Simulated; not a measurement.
**Simulated STM of C2H2 on Mg(0001), top site**

What would an STM show on C2H2 on Mg(0001), top site at several biases?

Calculated with an electronic-structure code; plane-wave DFT, PBE-D3(BJ), built-in PAW, in the first sound run; inputs show where later runs differ.

## Step 1: Set-up

The cell holds 31 atoms: 27 Mg, 2 C and 2 H. Cell: a = 9.630 Å, b = 9.630 Å, c = 25.113 Å, α = 90.0°, β = 90.0°, γ = 60.0°. Vacuum lies along c.

## Step 2: Relaxation

The structure is relaxed first, because levels and dipoles at a surface follow the positions of the outer atoms.

Contents of input.yaml:

```yaml
crystal:
  lattice:
    - [9.63, 0.0, 0.0]
    - [4.815, 8.3398246384, 0.0]
    - [0.0, 0.0, 25.11304]
  atoms:
    - { symbol: Mg, position: [0.0, 0.0, 0.338469576] }
    - { symbol: Mg, position: [0.0, 0.33333333, 0.338469576] }
    - { symbol: Mg, position: [0.0, 0.66666667, 0.338469576] }
    - { symbol: Mg, position: [0.33333333, 0.0, 0.338469576] }
    - { symbol: Mg, position: [0.33333333, 0.33333333, 0.338469576] }
    - { symbol: Mg, position: [0.33333333, 0.66666667, 0.338469576] }
    - { symbol: Mg, position: [0.66666667, 0.0, 0.338469576] }
    - { symbol: Mg, position: [0.66666667, 0.33333333, 0.338469576] }
    - { symbol: Mg, position: [0.66666667, 0.66666667, 0.338469576] }
    - { symbol: Mg, position: [0.22222222, 0.22222222, 0.4422610723] }
    - { symbol: Mg, position: [0.22222222, 0.55555556, 0.4422610723] }
    - { symbol: Mg, position: [0.22222222, 0.88888889, 0.4422610723] }
    - { symbol: Mg, position: [0.55555556, 0.22222222, 0.4422610723] }
    - { symbol: Mg, position: [0.55555556, 0.55555556, 0.4422610723] }
    - { symbol: Mg, position: [0.55555556, 0.88888889, 0.4422610723] }
    - { symbol: Mg, position: [0.88888889, 0.22222222, 0.4422610723] }
    - { symbol: Mg, position: [0.88888889, 0.55555556, 0.4422610723] }
    - { symbol: Mg, position: [0.88888889, 0.88888889, 0.4422610723] }
    - { symbol: Mg, position: [0.0, 0.0, 0.5460525687] }
    - { symbol: Mg, position: [0.0, 0.33333333, 0.5460525687] }
    - { symbol: Mg, position: [0.0, 0.66666667, 0.5460525687] }
    - { symbol: Mg, position: [0.33333333, 0.0, 0.5460525687] }
    - { symbol: Mg, position: [0.33333333, 0.33333333, 0.5460525687] }
    - { symbol: Mg, position: [0.33333333, 0.66666667, 0.5460525687] }
    - { symbol: Mg, position: [0.66666667, 0.0, 0.5460525687] }
    - { symbol: Mg, position: [0.66666667, 0.33333333, 0.5460525687] }
    - { symbol: Mg, position: [0.66666667, 0.66666667, 0.5460525687] }
    - { symbol: C, position: [0.0631443406, 0.0, 0.661530424] }
    - { symbol: C, position: [0.9368556594, 0.0, 0.661530424] }
    - { symbol: H, position: [0.8261692627, 0.0, 0.661530424] }
    - { symbol: H, position: [0.1738307373, 0.0, 0.661530424] }
kpoints:
  mp_grid: { grid: [4, 4, 1] }
hamiltonian:
  xc: pbe
  dispersion: d3bj
scf:
  occupations: { method: fermi_dirac, width: 0.1 }
  convergence: { dr2_threshold: 1.0e-08 }
efield:
  axis: 3
  dipole_correction: true
  ramp_position: 0.97
  ramp_width: 0.06
relax:
  f_tol: 0.015
  max_steps: 90
  constraints: [{ sites: [0, 1, 2, 3, 4, 5, 6, 7, 8] }]
output:
  write_potential: true
  write_density: true
  volumetric_format: npy
```

Launch:

```sh
$ dft run input.yaml --threads 4 --pin off --max-ram 12288MiB --backend cpu --events-out ev --progress --plain --runs-dir out
```

Numbers of over 12 decimals in the logs are rounded to 6 here.

The program printed:

```text
Engine: dft, x86_64-unknown-linux-gnu
Pseudopotentials: kind: paw
Pseudopotential: Mg, paw, valence charge 10, recommended cutoff 420 eV (normal), Mg.paw
Pseudopotential: C, paw, valence charge 4, recommended cutoff 420 eV (normal), C.paw
Pseudopotential: H, paw, valence charge 1, recommended cutoff 420 eV (normal), H.paw
Functional definition: PBE
  parameter kappa = 0.804
  parameter beta = 0.066725
  exchange = pbe_x(kappa = kappa, mu = beta*pi^2/3)
  correlation = pbe_c(beta = beta)
Crystal: 31 atoms, lattice volume = 2016.891 Å³
Basis set: ecut = 420 eV, 39329 PW (Γ), exchange–correlation on 144×144×360 points (8 copies of the dense FFT grid, shifted against one another)
Bands: 171, of which v1, the nominal top of the filled ones, is band 140 counted from 1 (139 counted from 0)
Symmetry: 2 space group operations
Space group: Cm (ITA 8), of the structure as read, at distance tolerance 1.3e-4 Å
k-points: 7 of 16 (time reversal used)
Non-local potential: Mg, projectors of the file, l = 0: 3, l = 1: 2, l = 2: 1
Non-local potential: C, projectors of the file, l = 0: 2, l = 1: 2, l = 2: 1
Non-local potential: H, projectors of the file, l = 0: 2, l = 1: 1
PAW form: soft (Blöchl's): semilocal exchange-correlation on the pseudo side does not see the compensation charge
PAW one-centre angular grid: Mg, 110 points (default); XC on 64 Gauss nodes
PAW one-centre angular grid: C, 110 points (default); XC on 64 Gauss nodes
PAW one-centre angular grid: H, 110 points (default); XC on 64 Gauss nodes
Initial density: superposition of atomic densities (neutral atoms: chi_scale 0, normalization atom), corrected by the library's trained network
Initial wavefunctions: pseudopotential atomic-orbital guess
Functional: x = pbe(κ = 0.804, μ = 0.219515), c = pbe(β = 0.066725)
SCF iter   1: F=—  HF=-52474.126112 eV  |F-HF|=—  |Δ(HF+E_count)|=         —  Δρ=1.08e-3  dr2=1.70e-1  ethr=1.77e-3  p=-0.043 e·Å  D=-3.85e-3 V/Å  ΔV_dip=0.10 eV  dr2_dipole=1.71e-2  V_vac-E_F(+/−)=3.92/3.82 eV  ⟨swp⟩=14.9  Hψ=7198  notcnv=0  defer=12
efield: sawtooth ramp at fractional position 0.9700 (set: `efield.ramp_position`, or a place that a band, a saddle search or an elastic batch's reference lends), width 0.0600; the density the first Hamiltonian is built on has a dipole p = -0.043 e·Å; the dipole correction subtracts the counter field D = -3.85e-3 V/Å, which shifts the + side's vacuum level by +0.10 eV against the − side's; the planar-averaged density in the ramp window peaks in size at 2.6e-5 e/Å³
preconditioner: auto → LDOS  [metal: Δε(μ)=0.076 eV  Ē_g=4.780 eV  σ=0.100 eV  W_gap=0.19  n_scr=236 (ndim 8)  ℏωp=6.4 eV  f_vac=0.592  D(μ)=14.21/eV (n_scr^D=50)  β→1.0]
SCF iter   2: F=—  HF=-52474.094445 eV  |F-HF|=—  |Δ(HF+E_count)|=   3.17e-2  Δρ=5.46e-4  dr2=2.20e-2  ethr=6.05e-5  p=0.123 e·Å  D=1.10e-2 V/Å  ΔV_dip=-0.28 eV  dr2_dipole=4.80e-3  V_vac-E_F(+/−)=3.51/3.79 eV  ⟨swp⟩=3.0  Hψ=1832  notcnv=0  defer=15
SCF iter   3: F=—  HF=-52474.092583 eV  |F-HF|=—  |Δ(HF+E_count)|=   1.86e-3  Δρ=2.45e-4  dr2=1.80e-3  ethr=7.86e-6  p=0.118 e·Å  D=1.06e-2 V/Å  ΔV_dip=-0.27 eV  dr2_dipole=2.35e-5  V_vac-E_F(+/−)=3.51/3.78 eV  ⟨swp⟩=2.0  Hψ=1542  notcnv=0  defer=15
SCF iter   4: F=—  HF=-52474.092396 eV  |F-HF|=—  |Δ(HF+E_count)|=   1.86e-4  Δρ=1.00e-4  dr2=2.72e-4  ethr=6.44e-7  p=0.114 e·Å  D=1.02e-2 V/Å  ΔV_dip=-0.26 eV  dr2_dipole=3.76e-7  V_vac-E_F(+/−)=3.51/3.77 eV  ⟨swp⟩=3.0  Hψ=1464  notcnv=0  defer=15
SCF iter   5: F=—  HF=-52474.092341 eV  |F-HF|=—  |Δ(HF+E_count)|=   5.56e-5  Δρ=1.85e-5  dr2=1.15e-5  ethr=9.70e-8  p=0.115 e·Å  D=1.04e-2 V/Å  ΔV_dip=-0.26 eV  dr2_dipole=1.07e-6  V_vac-E_F(+/−)=3.51/3.77 eV  ⟨swp⟩=3.0  Hψ=1474  notcnv=0  defer=15
SCF iter   6: F=—  HF=-52474.092391 eV  |F-HF|=—  |Δ(HF+E_count)|=   4.98e-5  Δρ=3.59e-6  dr2=4.37e-7  ethr=4.10e-9  p=0.115 e·Å  D=1.03e-2 V/Å  ΔV_dip=-0.26 eV  dr2_dipole=5.26e-9  V_vac-E_F(+/−)=3.51/3.76 eV  ⟨swp⟩=2.0  Hψ=1456  notcnv=0  defer=16
SCF iter   7: F=—  HF=-52474.092391 eV  |F-HF|=—  |Δ(HF+E_count)|=   2.13e-7  Δρ=7.02e-7  dr2=2.01e-8  ethr=1.56e-10  p=0.115 e·Å  D=1.03e-2 V/Å  ΔV_dip=-0.26 eV  dr2_dipole=5.94e-11  V_vac-E_F(+/−)=3.50/3.76 eV  ⟨swp⟩=3.0  Hψ=1442  notcnv=0  defer=16
SCF iter   8: F=-52474.092391 eV  HF=-52474.092391 eV  |F-HF|=1.83e-9  |Δ(HF+E_count)|=   1.22e-8  Δρ=1.74e-7  dr2=1.03e-9  ethr=3.57e-12  p=0.115 e·Å  D=1.03e-2 V/Å  ΔV_dip=-0.26 eV  dr2_dipole=8.28e-11  V_vac-E_F(+/−)=3.50/3.76 eV  ⟨swp⟩=9.0  Hψ=6638  notcnv=0
SCF 1 converged in 8 iterations: F = -52474.092391 eV  dr2 = 1.03e-9
  greatest PAW one-centre occupation: 1.000 electrons in one spin orbital (limit 2), on the Mg atom at site 12 (counted from 0), in its partial waves of l = 0
relax step   1: F+E_penalty+E_count = -52474.09239079 eV  Δ(F+E_penalty+E_count) = +0.000e0 eV  max|allowed force component| = 5.895e-1 eV/Å  Δτ_max = 0.0000 Å  (8 SCF iters, accepted)
Initial density: handed on by an earlier stage of this run
Initial wavefunctions: those handed on with the density
iter 1 solved again at ethr=3.57e-5 eV; its pass at ethr=3.10e-3 eV (dr2=1.00e-1 eV) is discarded
SCF iter   1: F=—  HF=-52474.138275 eV  |F-HF|=—  |Δ(HF+E_count)|=         —  Δρ=1.93e-3  dr2=7.22e-2  ethr=3.57e-5  p=0.115 e·Å  D=1.03e-2 V/Å  ΔV_dip=-0.26 eV  dr2_dipole=2.77e-3  V_vac-E_F(+/−)=3.52/3.78 eV  ⟨swp⟩=2.0  Hψ=3994  notcnv=0  defer=12
efield: sawtooth ramp at fractional position 0.9700 (set: `efield.ramp_position`, or a place that a band, a saddle search or an elastic batch's reference lends), width 0.0600; the density the first Hamiltonian is built on has a dipole p = 0.115 e·Å; the dipole correction subtracts the counter field D = 1.03e-2 V/Å, which shifts the + side's vacuum level by -0.26 eV against the − side's; the planar-averaged density in the ramp window peaks in size at 4.9e-7 e/Å³
preconditioner: auto → LDOS  [metal: Δε(μ)=0.099 eV  Ē_g=4.806 eV  σ=0.100 eV  W_gap=0.24  n_scr=236 (ndim 8)  ℏωp=6.4 eV  f_vac=0.594  D(μ)=14.09/eV (n_scr^D=50)  β→1.0]
SCF iter   2: F=—  HF=-52474.130201 eV  |F-HF|=—  |Δ(HF+E_count)|=   8.07e-3  Δρ=7.31e-4  dr2=1.75e-2  ethr=2.58e-5  p=0.105 e·Å  D=9.44e-3 V/Å  ΔV_dip=-0.24 eV  dr2_dipole=3.58e-8  V_vac-E_F(+/−)=3.53/3.77 eV  ⟨swp⟩=3.0  Hψ=1623  notcnv=0  defer=12
SCF iter   3: F=—  HF=-52474.123764 eV  |F-HF|=—  |Δ(HF+E_count)|=   6.44e-3  Δρ=1.17e-4  dr2=4.00e-4  ethr=6.24e-6  p=0.125 e·Å  D=1.13e-2 V/Å  ΔV_dip=-0.28 eV  dr2_dipole=3.32e-6  V_vac-E_F(+/−)=3.49/3.77 eV  ⟨swp⟩=3.0  Hψ=1454  notcnv=0  defer=12
[...]
SCF iter   3: F=—  HF=-52474.127957 eV  |F-HF|=—  |Δ(HF+E_count)|=   1.30e-4  Δρ=4.80e-6  dr2=7.87e-7  ethr=6.04e-9  p=0.131 e·Å  D=1.17e-2 V/Å  ΔV_dip=-0.29 eV  dr2_dipole=6.08e-8  V_vac-E_F(+/−)=3.48/3.77 eV  ⟨swp⟩=3.0  Hψ=1456  notcnv=0  defer=16
SCF iter   4: F=—  HF=-52474.127957 eV  |F-HF|=—  |Δ(HF+E_count)|=   1.11e-7  Δρ=1.29e-6  dr2=5.32e-8  ethr=2.81e-10  p=0.131 e·Å  D=1.17e-2 V/Å  ΔV_dip=-0.29 eV  dr2_dipole=6.05e-10  V_vac-E_F(+/−)=3.48/3.77 eV  ⟨swp⟩=3.0  Hψ=1503  notcnv=0  defer=16
SCF iter   5: F=-52474.127957 eV  HF=-52474.127957 eV  |F-HF|=5.37e-9  |Δ(HF+E_count)|=   4.49e-8  Δρ=4.13e-7  dr2=5.12e-9  ethr=3.57e-12  p=0.131 e·Å  D=1.17e-2 V/Å  ΔV_dip=-0.29 eV  dr2_dipole=8.34e-11  V_vac-E_F(+/−)=3.48/3.77 eV  ⟨swp⟩=9.0  Hψ=6740  notcnv=0
SCF 6 converged in 5 iterations: F = -52474.127957 eV  dr2 = 5.12e-9
relax step   6: F+E_penalty+E_count = -52474.12795679 eV  Δ(F+E_penalty+E_count) = -3.943e-5 eV  max|allowed force component| = 6.255e-3 eV/Å  Δτ_max = 0.0070 Å  (5 SCF iters, accepted)
NSCF: frozen V_eff on 7 k-points
the band table was solved once a step of the walk had ended and its energy, with any forces and stress, was formed, with the checks that follow a solve (5352 applications of the Hamiltonian). They found nothing against the state; the energy, forces and stress were not computed again (output.eigenvalues in the input reference)
WARN: The output density's exchange-correlation potential varies sharply where the density is thin. Do not read a vacuum level from v_tot or v_xc, or from such a field of the output density. On a cell that repeats whose density bears no net charge and no dipole along the vacuum's axis use v_es (v_loc + v_h of the components); under efield.dipole_correction with no amplitude use v_es + v_field, which holds any externa [...]
SCF converged after 5 iterations
Free energy (F): -52474.127957 eV
Harris-Foulkes:  -52474.127957 eV  (|F-HF|=5.37e-9)
Internal energy: -52473.659907 eV  (E = F + TS)
E sigma→0 (E₀):  -52473.893932 eV
Entropy (-TS):   -0.468050 eV (-15.098 meV/atom)
Fermi energy:    -0.595430 eV
Dipole field:    D = 0.011708 V/Å  (p = 0.130500 e·Å, saw-weighted, corrected)
Work function:   Φ+ = 3.4768 eV   Φ− = 3.7708 eV
Levels:          The Fermi level and band energies are counted from a zero that moves with the ramp; work functions are not
--- Per-component energies (eV) ---
  E_band       = -11429.921561
  E_kinetic    = 2209.122574
  E_local      = -216490.816403  (includes V_loc(G=0)·N_el)
  E_nonlocal   = 2646.022147
  E_hartree    = 101049.957847
  E_xc         = -866.057675
  E_vxc        = -1111.252982  (∫ρ·V_xc dr)
  E_paw        = -8101.997710  (= ΣΔE_a)
  E_vpaw       = -787.126288  (= ΣTr[D̂ρ^β])
  E_aug_tail   = -0.002687  (compensation charges beyond the density's cutoff)
  E_efield     = 0.000764  (sawtooth field / dipole correction)
  E_vefield    = 4.207973  (∫n·V_field dr)
  E_ewald      = 67085.788277
  E_disp       = -5.677042  (pairwise vdW)
  E_smearing   = -0.468050  (= −TS)
  E_closure    = 0.000000  (closes the sum)
  Σ components = -52474.127957   (vs F -52474.127957, Δ=0.00e0)
--- Forces (eV/Å), atoms counted from 1 ---
  atom   1  Mg     0.00000000     0.00301233     0.04167238
  atom   2  Mg    -0.00520115     0.00504488     0.00356777
  atom   3  Mg    -0.00341155    -0.00297431     0.00310255
  atom   4  Mg     0.00963371    -0.00266753    -0.00888787
  atom   5  Mg     0.00000000    -0.00209769    -0.02079413
  atom   6  Mg     0.00341155    -0.00297431     0.00310255
  atom   7  Mg    -0.00963371    -0.00266753    -0.00888787
  atom   8  Mg     0.00520115     0.00504488     0.00356777
  atom   9  Mg     0.00000000     0.00075283    -0.01732722
  atom  10  Mg     0.00011570     0.00004241     0.00009564
  atom  11  Mg     0.00000000    -0.00012248     0.00008989
  atom  12  Mg     0.00001235    -0.00003109    -0.00020294
  atom  13  Mg    -0.00011570     0.00004241     0.00009564
  atom  14  Mg     0.00001769     0.00004979     0.00027370
  atom  15  Mg     0.00000000    -0.00004692     0.00016560
  atom  16  Mg     0.00000000    -0.00010003    -0.00003606
  atom  17  Mg    -0.00001769     0.00004979     0.00027370
  atom  18  Mg    -0.00001235    -0.00003109    -0.00020294
  atom  19  Mg     0.00000000     0.00020086     0.00108250
  atom  20  Mg    -0.00011889     0.00018749    -0.00029866
  atom  21  Mg     0.00001827    -0.00017422    -0.00036395
  atom  22  Mg    -0.00040311     0.00001198     0.00051231
  atom  23  Mg     0.00000000    -0.00005756     0.00001672
  atom  24  Mg    -0.00001827    -0.00017422    -0.00036395
  atom  25  Mg     0.00040311     0.00001198     0.00051231
  atom  26  Mg     0.00011889     0.00018749    -0.00029866
  atom  27  Mg     0.00000000    -0.00003401     0.00000025
  atom  28  C     -0.00625496    -0.00005995    -0.00046564
  atom  29  C      0.00625496    -0.00005995    -0.00046564
  atom  30  H     -0.00168037    -0.00012803     0.00024157
  atom  31  H      0.00168037    -0.00012803     0.00024157
  max |Σ_I F_I| component: 1.10e-4 eV/Å
--- Band table (eV; the first three rows and the last of 7) ---
  k-point 0: bands = [... 136 lower, -0.8417, -0.7779, -0.7740, -0.6469, -0.6397, 0.0663, 0.0873, 0.3603, ... 27 higher]
  k-point 1: bands = [... 136 lower, -0.9054, -0.8772, -0.8037, -0.6497, -0.6464, -0.2079, -0.0373, 0.1977, ... 27 higher]
  k-point 2: bands = [... 136 lower, -0.8717, -0.7931, -0.6416, -0.4693, -0.4462, -0.4439, -0.4326, 0.0781, ... 27 higher]
  k-point 6: bands = [... 136 lower, -1.1280, -1.1151, -0.9730, -0.8901, -0.4988, -0.4187, -0.2637, -0.2259, ... 27 higher]
--- Relaxed structure (6 steps of the walk, 6 accepted, 0 SCFs on fresh bases) ---
  F+E_penalty+E_count = -52474.12795679 eV   max|allowed force component| = 6.255e-3 eV/Å
  atoms:
    - { symbol: Mg, position: [2.3055034620639286e-17, 0.0, 0.338469576] }
    - { symbol: Mg, position: [2.7755575615628914e-17, 0.33333333, 0.338469576] }
    - { symbol: Mg, position: [5.551115123125783e-17, 0.66666667, 0.338469576] }
    - { symbol: Mg, position: [0.33333333, 0.0, 0.338469576] }
    - { symbol: Mg, position: [0.333333335, 0.33333333, 0.338469576] }
    - { symbol: Mg, position: [0.333333, 0.66666667, 0.338469576] }
    - { symbol: Mg, position: [0.666667, 0.0, 0.338469576] }
    - { symbol: Mg, position: [0.666667, 0.33333333, 0.338469576] }
    - { symbol: Mg, position: [0.666667, 0.66666667, 0.338469576] }
    - { symbol: Mg, position: [0.222641, 0.223064, 0.440519] }
    - { symbol: Mg, position: [0.222731, 0.554538, 0.440772] }
    - { symbol: Mg, position: [0.220946, 0.889248, 0.441339] }
    - { symbol: Mg, position: [0.554295, 0.223064, 0.440519] }
    - { symbol: Mg, position: [0.555763, 0.555847, 0.440815] }
    - { symbol: Mg, position: [0.555953, 0.888095, 0.440415] }
    - { symbol: Mg, position: [0.889492, 0.221015, 0.441698] }
    - { symbol: Mg, position: [0.888390, 0.555847, 0.440815] }
    - { symbol: Mg, position: [0.889806, 0.889248, 0.441339] }
    - { symbol: Mg, position: [1.5820668217227814e-6, -3.1641336433994528e-6, 0.547560] }
    - { symbol: Mg, position: [0.000340159, 0.334148, 0.542923] }
    - { symbol: Mg, position: [-0.000136078, 0.665780, 0.542915] }
    - { symbol: Mg, position: [0.334658, 0.00017994, 0.541781] }
    - { symbol: Mg, position: [0.333396, 0.333208, 0.543783] }
    - { symbol: Mg, position: [0.334356, 0.665780, 0.542915] }
    - { symbol: Mg, position: [0.665162, 0.00017994, 0.541781] }
    - { symbol: Mg, position: [0.665512, 0.334148, 0.542923] }
    - { symbol: Mg, position: [0.666538, 0.666924, 0.543592] }
    - { symbol: C, position: [0.063594, -0.00137391, 0.664585] }
    - { symbol: C, position: [0.937780, -0.00137391, 0.664585] }
    - { symbol: H, position: [0.826567, -0.00133616, 0.665399] }
    - { symbol: H, position: [0.174769, -0.00133616, 0.665399] }
```

Wall time 2.4 min (4 threads of Intel Xeon 6975P-C (Granite Rapids), shared host); peak memory 6.4 GiB; 9.4 min of CPU time.

Step by step:

```csv
step,energy less that of the first step (eV),largest force component (eV/Å)
1,0.0000,0.5895
2,-0.0314,0.0969
3,-0.0352,0.0237
4,-0.0353,0.0190
5,-0.0355,0.0216
6,-0.0356,0.0063
```

Forces are held to the 2 operations that the run works with; a distortion that breaks them can't arise in this run.

The atoms that moved most (Å):

```csv
atom,dx,dy,dz,length
Mg22,0.014,0.002,-0.107,0.108
Mg25,-0.014,0.002,-0.107,0.108
H31,0.003,-0.011,0.097,0.098
H30,-0.003,-0.011,0.097,0.098
Mg24,0.006,-0.007,-0.079,0.079
Mg21,-0.006,-0.007,-0.079,0.079
Mg20,0.007,0.007,-0.079,0.079
Mg26,-0.007,0.007,-0.079,0.079
```

This step gave:

| Property | Result |
| --- | --- |
| energy at zero smearing | -52473.8939 eV |
| work function, upper face | 3.477 eV |
| work function, lower face | 3.771 eV |
| dipole along the normal | 0.1305 e·Å |
| step between the vacuum levels | -0.2940 eV |

The relaxation took 6 steps and lowered the energy by 0.036 eV; the largest force on the free atoms ends at 0.0063 eV/Å.

The work function of the upper face is 3.48 eV.

[end of part 1 of 3]

[Logs are printed without paths, hosts, clocks, repeated set-up lines and the standing remarks that a program may print on its own settings, such as how far it seeks lower states.]

[Hosts, paths, dates, database ids (printed as entryN), source tags and the programs' standing remarks are cut or masked in the printed files.]
